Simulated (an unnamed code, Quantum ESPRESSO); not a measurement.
# Y2NS2 MXene, 1 layer: simulated STM images, part 2 of 2

Wanted: constant-height and constant-current maps of Y2NS2 MXene, 1 layer.

Quantum ESPRESSO 7.5; plane-wave DFT, PBEsol, GBRV ultrasoft pseudopotentials; geometry and cross-check by the unnamed code with PAW datasets.

So far. Step 2 (Geometry from the unnamed code): The relaxation lowers the energy by 46 meV an atom. Step 4 (Electrostatic potential): The vacuum is flat to 0.1 meV/Å, so its level is well defined. Inside the slab the curve depends on the local part of the pseudopotentials; only the vacuum level has a meaning of its own.

## (8) Image for the window -0.3 to 0 eV

File ildos2.in:

```
&inputpp
  prefix = 'nscf'
  outdir = './out'
  filplot = 'ildos2.dat'
  plot_num = 10
  emin = -0.6682
  emax = -0.3682
/
```

Command:

```bash
$ OMP_NUM_THREADS=1 mpirun -n 4 pp.x -in ildos2.in > ildos2.out
```

Read from the output:

| Quantity | Value |
| --- | --- |
| corrugation, -0.3 to 0 eV, current set at 2.5 Å | 0.7308 Å |
| corrugation, -0.3 to 0 eV, current set at 3.5 Å | 1.768 Å |
| decay constant κ of the states from -0.3 to 0 eV (the density falls as exp(−2κz)) | 1.459 Å⁻¹ |

Window -0.3 to 0 eV. The planar mean of the window's density by height over the top atom:

| height over the top atom (Å) | planar mean of the window's density (e/Å³) |
| --- | --- |
| 1.50 | 4.9e-4 |
| 1.70 | 2.3e-4 |
| 1.90 | 1.1e-4 |
| 2.10 | 5.5e-5 |
| 2.30 | 2.8e-5 |
| 2.50 | 1.4e-5 |
| 2.70 | 7.7e-6 |
| 2.90 | 4.2e-6 |
| 3.10 | 2.3e-6 |
| 3.30 | 1.3e-6 |
| 3.50 | 7.3e-7 |
| 3.70 | 4.1e-7 |
| 3.90 | 2.3e-7 |
| 4.10 | 1.3e-7 |
| 4.30 | 8.5e-8 |
| 4.50 | 5.6e-8 |
| 4.70 | 3.3e-8 |
| 4.90 | 1.3e-8 |

Tip height over the top atom over a1 and a2. Window -0.3 to 0 eV about the Fermi level; constant current, set by the mean density at 2.5 Å.

Ten even steps from '_' (2.00 Å) to '@' (2.69 Å), each cell a mean:
```
....::--====++******####################****++++====--::..__
::::----====++++************************++++++====----::::::
--==========++++++++++++++++++++++++++++++============------
++++++====================================++++++++++++++++++
**++++++++====--------::::::------====++++++++**************
******++++====--::::......::::--====++++********##########**
####****++==--::..______..::--==++++****########%%%%%%######
####****++==--::..______::--==++****######%%%%%%%%%%%%%%%%%%
%%####**++==--::......::--==++**####%%%%%%%%@@@@@@@@@@%%%%%%
%%####**++==--::::::--==++****####%%%%%%@@@@@@@@@@@@@@@@%%%%
%%####**++==--------==++****##%%%%%%@@@@@@@@@@@@@@@@@@@@%%%%
%%####**++====--====++**####%%%%@@@@@@@@@@@@@@@@@@@@@@@@@@%%
%%##****++======++++**####%%%%@@@@@@@@@@@@@@@@@@@@@@@@@@%%%%
####**++++====++++**####%%%%@@@@@@@@@@@@@@@@@@@@@@@@@@@@%%%%
##****++++==++++**####%%%%@@@@@@@@@@@@@@@@@@@@@@@@@@@@%%%%%%
##**++++====++****####%%%%@@@@@@@@@@@@@@@@@@@@@@@@@@@@%%%%##
**++========++****##%%%%%%@@@@@@@@@@@@@@@@@@@@@@@@%%%%%%##**
++====--====++**####%%%%@@@@@@@@@@@@@@@@@@@@@@@@%%%%%%##****
==------====++**####%%%%%%@@@@@@@@@@@@@@@@@@@@%%%%####****++
::::::----++++**####%%%%%%%%@@@@@@@@@@@@%%%%%%%%####**++==--
......----++++**######%%%%%%%%%%%%%%%%%%%%%%####****++==--::
____..--====++****######%%%%%%%%%%%%%%########**++++==--::__
```
Columns: a1 from 0 to 0.967; rows upwards: a2 from 0 to 0.967.

## (9) Image for the window 0 to 2.2 eV

File ildos3.in:

```
&inputpp
  prefix = 'nscf'
  outdir = './out'
  filplot = 'ildos3.dat'
  plot_num = 10
  emin = -0.3682
  emax = 1.8318
/
```

Command:

```bash
$ OMP_NUM_THREADS=1 mpirun -n 4 pp.x -in ildos3.in > ildos3.out
```

This step gave:

```
corrugation, 0 to 2.2 eV, current set at 2.5 Å                                   : 0.7547 Å
corrugation, 0 to 2.2 eV, current set at 3.5 Å                                   : 0.4165 Å
decay constant κ of the states from 0 to 2.2 eV (the density falls as exp(−2κz)) : 1.301 Å⁻¹
```

Window 0 to 2.2 eV. Table of planar mean of the window's density by height over the top atom:

| height over the top atom (Å) | planar mean of the window's density (e/Å³) |
| --- | --- |
| 1.50 | 0.00180 |
| 1.70 | 0.00103 |
| 1.90 | 6.0e-4 |
| 2.10 | 3.5e-4 |
| 2.30 | 2.0e-4 |
| 2.50 | 1.2e-4 |
| 2.70 | 7.1e-5 |
| 2.90 | 4.2e-5 |
| 3.10 | 2.5e-5 |
| 3.30 | 1.5e-5 |
| 3.50 | 8.9e-6 |
| 3.70 | 5.3e-6 |
| 3.90 | 3.1e-6 |
| 4.10 | 1.9e-6 |
| 4.30 | 1.2e-6 |
| 4.50 | 7.8e-7 |
| 4.70 | 4.8e-7 |
| 4.90 | 2.2e-7 |

Tip height over the top atom over a1 and a2. Window 0 to 2.2 eV about the Fermi level; constant current, set by the mean density at 2.5 Å.

Values in Å, 12 rows by 16 columns, each cell a mean:
```
2.39 2.39 2.40 2.40 2.41 2.42 2.43 2.44 2.44 2.43 2.42 2.41 2.40 2.40 2.39 2.39
2.41 2.39 2.36 2.34 2.32 2.30 2.30 2.30 2.30 2.32 2.34 2.36 2.39 2.41 2.42 2.42
2.44 2.39 2.33 2.26 2.19 2.14 2.13 2.15 2.21 2.27 2.34 2.40 2.44 2.47 2.48 2.47
2.47 2.40 2.31 2.20 2.09 2.01 2.03 2.13 2.25 2.35 2.43 2.49 2.52 2.54 2.54 2.51
2.50 2.41 2.30 2.17 2.06 2.05 2.14 2.27 2.38 2.48 2.54 2.58 2.61 2.61 2.59 2.56
2.50 2.41 2.30 2.20 2.15 2.20 2.30 2.41 2.51 2.58 2.63 2.65 2.66 2.65 2.63 2.58
2.50 2.40 2.31 2.25 2.27 2.35 2.45 2.53 2.61 2.66 2.69 2.70 2.70 2.68 2.64 2.58
2.48 2.40 2.34 2.33 2.38 2.46 2.54 2.60 2.66 2.70 2.71 2.72 2.70 2.67 2.62 2.56
2.45 2.39 2.37 2.40 2.46 2.53 2.59 2.64 2.68 2.71 2.71 2.71 2.68 2.64 2.59 2.52
2.42 2.40 2.40 2.44 2.50 2.56 2.61 2.65 2.68 2.69 2.68 2.67 2.64 2.59 2.54 2.48
2.40 2.39 2.42 2.46 2.51 2.55 2.59 2.62 2.63 2.63 2.62 2.60 2.56 2.52 2.47 2.43
2.38 2.39 2.41 2.45 2.48 2.51 2.54 2.55 2.56 2.55 2.54 2.51 2.48 2.45 2.42 2.39
```
Columns: a1 from 0 to 0.967; rows upwards: a2 from 0 to 0.967.

## (10) The same in the unnamed code

As a check, the same structure is run in the unnamed code.

Level of this step: plane-wave DFT, PBE, unnamed-code PAW (unnamed code).

File input.yaml:

```yaml
crystal:
  lattice:
    - [3.40626, 0.0, 0.0]
    - [-1.70313, 2.9499076919, 0.0]
    - [0.0, 0.0, 22.561055427]
  atoms:
    - { symbol: S, position: [0.3333333333, 0.6666666667, 0.3564313857] }
    - { symbol: "Y", position: [0.6666666667, 0.3333333333, 0.4365500069], spin: 1.0 }
    - { symbol: "N", position: [0.0, 0.0, 0.5] }
    - { symbol: "Y", position: [0.3333333333, 0.6666666667, 0.5634499931], spin: 1.0 }
    - { symbol: S, position: [0.6666666667, 0.3333333333, 0.6435686143] }
magnetization:
  spin_polarized: true
kpoints:
  mp_grid: { grid: [24, 24, 1] }
hamiltonian:
  xc: pbe
scf:
  occupations: { method: fermi_dirac, width: 0.05 }
  convergence: { dr2_threshold: 1.0e-08 }
output:
  band_densities:
    - { e_range: [-1.0, 0.0] }
    - { e_range: [0.0, 1.0] }
    - { e_range: [-0.3, 0.0] }
    - { e_range: [0.0, 2.2] }
  write_potential: true
  write_density: true
  volumetric_format: npy
```

Command:

```bash
$ dft run input.yaml --threads 4 --pin off --max-ram 8192MiB --backend cpu --events-out ev --progress --plain --runs-dir out
```

The job ended after 18 s (4 threads; peak memory 1.1 GiB; 69 s of CPU time).

Read from the output:

```
free energy                                                                     : -9891.6729 eV
energy at zero smearing                                                         : -9891.6599 eV
smearing term TS                                                                : 0.02598 eV
Fermi energy                                                                    : -0.3823 eV
corrugation, -1 to 0 eV, current set at 2.5 Å                                   : 0.8309 Å
corrugation, -1 to 0 eV, current set at 3.5 Å                                   : 0.4603 Å
decay constant κ of the states from -1 to 0 eV (the density falls as exp(−2κz)) : 1.552 Å⁻¹
apparent barrier height (κ/0.512)², -1 to 0 eV                                  : 9.182 eV
corrugation, 0 to 1 eV, current set at 2.5 Å                                    : 0.9834 Å
corrugation, 0 to 1 eV, current set at 3.5 Å                                    : 0.5806 Å
decay constant κ of the states from 0 to 1 eV (the density falls as exp(−2κz))  : 1.478 Å⁻¹
apparent barrier height (κ/0.512)², 0 to 1 eV                                   : 8.327 eV
corrugation, -0.3 to 0 eV, current set at 2.5 Å                                 : 0.7095 Å
corrugation, -0.3 to 0 eV, current set at 3.5 Å                                 : 0.3052 Å
```

Tip height over the top atom over a1 and a2. Window -1 to 0 eV about the Fermi level; constant current, set by the mean density at 2.5 Å.

Ten even steps from '0' (1.93 Å) to '9' (2.76 Å):
```
122344556666666655443221
223344455555555544433222
333334444444444443333333
444333333333333333444444
544433322222233344455555
554433211111233445556665
655432100001234556666666
665432100012345667777777
765432100123456777888877
765432101234567788888887
765432112345678888998888
765432223456788899999888
765433334567889999999988
765433345678899999999988
765433456778899999999887
654434456788999999999887
654334567788999999998877
544344567889999999998876
543345567889999999988765
433345667888999998887665
322345667888899888876654
222345667788888887766543
112345567778888777655432
112345566777777766554321
```
Columns: a1 from 0 to 0.958; rows upwards: a2 from 0 to 0.958.

Tip height over the top atom over a1 and a2. Window -1 to 0 eV about the Fermi level; constant current, set by the mean density at 3.5 Å.

Ten even steps from '0' (3.23 Å) to '9' (3.69 Å):
```
223334445555555544433322
233333444444444443333322
333333333333333333333333
333333222222222333333343
443332221111222333444444
544322110001122344555555
544322100001223445566665
554321000001234556667666
654321000012345667777776
654321000123456777888777
654321111234567788888877
654322122345678889998887
654322223456788999999887
654322234567889999999887
654333345677899999999877
544333445678899999998876
543333456778999999998776
543334556788999999988765
433334566788999999887665
333334567788899988877654
333334566778888887766543
222344566777888777665443
222334556677777766554332
222334555666666655543322
```
Columns: a1 from 0 to 0.958; rows upwards: a2 from 0 to 0.958.

## (11) SCF with pw.x, with nosym = True, mixing_beta = 0.1 and electron_maxstep = 100

How much does a setting matter? One run is repeated with a change.

Level of this step: plane-wave DFT, PBEsol, GBRV ultrasoft pseudopotentials (Quantum ESPRESSO 7.5).

File scf.w0.in:

```
&control
  prefix = 'scf.w0'
  outdir = './out'
  pseudo_dir = './pseudo'
  calculation = 'scf'
  tprnfor = .true.
/
&system
  ibrav = 0
  nat = 5
  ntyp = 3
  ecutwfc = 40
  ecutrho = 200
  occupations = 'smearing'
  smearing = 'gaussian'
  degauss = 0.01
  nosym = .true.
  nspin = 2
  starting_magnetization(2) = 0.17
/
&electrons
  conv_thr = 1e-07
  mixing_beta = 0.1
  electron_maxstep = 100
  mixing_mode = 'local-TF'
/
ATOMIC_SPECIES
  S   32.0600  s_pbesol_v1.4.uspp.F.UPF
  Y   88.9058  y_pbesol_v1.4.uspp.F.UPF
  N   14.0070  n_pbesol_v1.2.uspp.F.UPF
CELL_PARAMETERS angstrom
  3.40626000000301 0.00000000000000 0.00000000000000
  -1.70313000000151 2.94990769189739 0.00000000000000
  0.00000000000000 0.00000000000000 22.56105542700000
ATOMIC_POSITIONS crystal
  S   0.333333333333 0.666666666667 0.356431385709
  Y   0.666666666667 0.333333333333 0.436550006921
  N   -0.000000000000 -0.000000000000 0.500000000000
  Y   0.333333333333 0.666666666667 0.563449993079
  S   0.666666666667 0.333333333333 0.643568614291
K_POINTS automatic
  12 12 1 0 0 0
```

Command:

```bash
$ OMP_NUM_THREADS=1 mpirun -n 4 pw.x -nk 4 -in scf.w0.in > scf.w0.out
```

Beside the run it was changed from:

| quantity | this run | unchanged run | difference |
| --- | --- | --- | --- |
| free energy (eV) | -3454.708 | -3454.708 | -5.4e-7 |
| SCF iterations | 26 | 17 |  |

The free energy moves by -0.00011 meV an atom.

## (12) Self-consistent run, with smearing = fd and degauss = 0.1

Another try, with an input changed as a hurried user might.

File scf.bad.in:

```
&control
  prefix = 'scf.bad'
  outdir = './out'
  pseudo_dir = './pseudo'
  calculation = 'scf'
  tprnfor = .true.
/
&system
  ibrav = 0
  nat = 5
  ntyp = 3
  ecutwfc = 40
  ecutrho = 200
  occupations = 'smearing'
  smearing = 'fd'
  degauss = 0.1
  nspin = 2
  starting_magnetization(2) = 0.17
/
&electrons
  conv_thr = 1e-07
  mixing_beta = 0.4
  electron_maxstep = 100
  mixing_mode = 'local-TF'
/
ATOMIC_SPECIES
  S   32.0600  s_pbesol_v1.4.uspp.F.UPF
  Y   88.9058  y_pbesol_v1.4.uspp.F.UPF
  N   14.0070  n_pbesol_v1.2.uspp.F.UPF
CELL_PARAMETERS angstrom
  3.40626000000301 0.00000000000000 0.00000000000000
  -1.70313000000151 2.94990769189739 0.00000000000000
  0.00000000000000 0.00000000000000 22.56105542700000
ATOMIC_POSITIONS crystal
  S   0.333333333333 0.666666666667 0.356431385709
  Y   0.666666666667 0.333333333333 0.436550006921
  N   -0.000000000000 -0.000000000000 0.500000000000
  Y   0.333333333333 0.666666666667 0.563449993079
  S   0.666666666667 0.333333333333 0.643568614291
K_POINTS automatic
  12 12 1 0 0 0
```

Command:

```bash
$ OMP_NUM_THREADS=1 mpirun -n 4 pw.x -nk 4 -in scf.bad.in > scf.bad.out
```

Residual by cycle:

cycle, log10 residual and a bar from the least value:
```
        1        0.2 ##############################
        2       -0.3 ############################
        4       -1.3 ########################
        5       -2.1 #####################
        7       -2.5 ###################
        8       -2.1 #####################
       10       -2.6 ##################
       11       -3.4 ###############
       13       -4.1 ############
       14       -4.9 #########
       16       -6.2 ###
       17       -7.0
```

The SCF loop closed, but a setting was changed on purpose, so the numbers serve as a test and not as the result.

The fault put into the input: a smearing typed in eV where Ry are read (system.smearing = "fd" and system.degauss = 0.1).

Beside the run it was changed from:

| quantity | this run | unchanged run | difference |
| --- | --- | --- | --- |
| free energy (eV) | -3461.225 | -3454.708 | -6.5 |
| SCF iterations | 17 | 17 |  |

The free energy moves by -1.3e+03 meV an atom.

The free energy holds the smearing's entropy term, so it moves with degauss by construction.

## (13) Outcome

```json
{
  "corrugation, -1 to 0 eV, current set at 2.5 Å": "0.84 Å",
  "corrugation, -1 to 0 eV, current set at 3.5 Å": "0.56 Å",
  "corrugation, 0 to 1 eV, current set at 2.5 Å": "0.96 Å",
  "corrugation, -0.3 to 0 eV, current set at 2.5 Å": "0.73 Å",
  "corrugation, -0.3 to 0 eV, current set at 3.5 Å (noise, see below)": "1.77 Å",
  "corrugation, 0 to 2.2 eV, current set at 2.5 Å": "0.75 Å",
  "corrugation, 0 to 2.2 eV, current set at 3.5 Å": "0.42 Å",
  "work function": "6.85 eV"
}
```

**Reading.** The largest range of heights, 0.96 Å, belongs to the window 0 to 1 eV. For filled states (-1 to 0 eV) the brightest point lies 0.0 Å, in the plane, from a top S atom, and the map's contrast (largest over least) is 11. For empty states (0 to 1 eV) the brightest point lies 0.0 Å, in the plane, from a top S atom, and the map's contrast (largest over least) is 13. A free electron at the Fermi level would decay with κ = 0.512 √6.85 = 1.34 1/Å; the first window decays with 1.58 1/Å, as deeper states and momentum along the surface both add to κ. 1 of the pw.x corrugations grow as the tip is drawn back, which a decaying tail can't do: so far out the density is near the noise of the grid. They are marked and left out of the comparison. Corrugations from the two codes differ by at most 0.11 Å; the cause was not traced. The unnamed code ran under PBE. The images are Tersoff-Hamann maps for an s-wave tip at heights below those of a real microscope, with no tip-induced band bending.

[Logs are printed without paths, hosts, clocks, repeated set-up lines and the standing remarks that a program may print on its own settings, such as how far it seeks lower states.]

[Hosts, paths, dates, database ids (printed as entryN), source tags and the programs' standing remarks are cut or masked in the printed files.]

[Maps of the electrostatic potential energy from the unnamed code leave out the sawtooth potential of an applied field or a dipole correction, so their vacuum need not be flat; planar profiles and work functions include it.]
